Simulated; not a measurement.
Computed results, one entry a study.

**Al3Ga5As8 (Ga on 62 % of the Al sites, one arrangement): unfolded bands**

The structure is tetragonal, space group I-4m2 (No. 119). The conventional cell has a = 7.999 Å, b = 7.999 Å, c = 11.312 Å, α = 90.00°, β = 90.00°, γ = 90.00°. Ga has 4 As at 2.45 Å nearest. Nearest to Al lie 4 As at 2.45 Å. Nearest to As lie 3 Ga at 2.45 Å and 1 Al at 2.45 Å. As has 2 Ga at 2.45 Å and 2 Al at 2.45 Å nearest. It derives from AlAs. Farther neighbours are not listed.

```
method                                                                                                  : DFT, LDA, plane-wave PAW, scalar-relativistic; PAW set soft_1
program                                                                                                 : unnamed code
settings of one run                                                                                     : cutoff 420 eV, 4×4×4 k-mesh, Fermi-Dirac occupations, smearing width 0.02 eV, photon energies (21.2, 150, 400, 1486.7, 8047.8) eV, gaussian fwhm 0.6 eV, lorentzian fwhm at zero 0.2 eV, lorentzian slope 0.08 eV per eV, sample temperature 20 K, light unpolarised, analyser angle 60 deg from the beam (unpolarised) or the polarisation (linear), emission gaussian fwhm 0.3 eV, DOS method Gaussian, spectral half width 0.08 eV, supercell matrix ([2, 0, 0], [0, 2, 0], [0, 0, 2]), primitive lattice ([0.0, 2.828, 2.828], [2.828, 0.0, 2.828], [2.828, 2.828, 0.0]) Å, paw, PAW set soft 1
cost                                                                                                    : 2 runs, 61 s in all on 4 threads of Intel Xeon Platinum 8375C at 2.90GHz (Ice Lake), shared host (the runs of this entry)
notes                                                                                                   : The structure was built from a prototype and need not be the compound’s stable phase. At 1486.7 eV the valence spectrum has its highest listed peaks within 13 eV at 2.0 eV (As 4p), 6.0 eV (mixed, As 4p leading) and 10.7 eV (As 4s), and the deeper Ga 3d line at 14.7 eV is higher still (without the spin–orbit splitting that a measurement shows). Semilocal Kohn–Sham gaps are too small.
least gap of the main run, on its meshes and path                                                       : 0.73 eV
valence top among the solved points                                                                     : 0.00 eV, weight 0.98 at (0.00, 0.00, 0.00) of the small cell's zone
conduction bottom among the solved points                                                               : 0.73 eV, weight 0.81 at (0.00, 0.00, 0.00) of the small cell's zone
weight of the stored levels near the edges (6 eV each way at most) held by levels of under half a state : 25 %, in 7.0 levels a point
strongest listed peak within 13 eV of the zero, at 1486.7 eV                                            : 10.7 eV binding, mostly As 4s
strongest listed peak within 13 eV of the zero, at 21.2 eV                                              : 1.9 eV binding, mostly As 4p
```

In Al3Ga5As8 (Ga on 62 % of the Al sites, one arrangement), 66 % of the unfolded weight of the stored levels near the edges (6 eV each way at most) lies in levels of weight 0.8 or more, which follow one band of the small cell, and 25 % in levels under 0.5; close or degenerate levels can share a band's weight without a visible splitting, and the cell has a gap of 0.73 eV. At 21.2 eV the valence spectrum has its highest listed peaks within 10.8 eV at 1.9 eV (As 4p) and 5.8 eV (As 4p).

[Logs are printed without paths, hosts, clocks, repeated set-up lines and the standing remarks that a program may print on its own settings, such as how far it seeks lower states.]

[Hosts, paths, dates, database ids (printed as entryN), source tags and the programs' standing remarks are cut or masked in the printed files.]

[Maps of the electrostatic potential energy from the program leave out the sawtooth potential of an applied field or a dipole correction, so their vacuum need not be flat; work functions include it.]
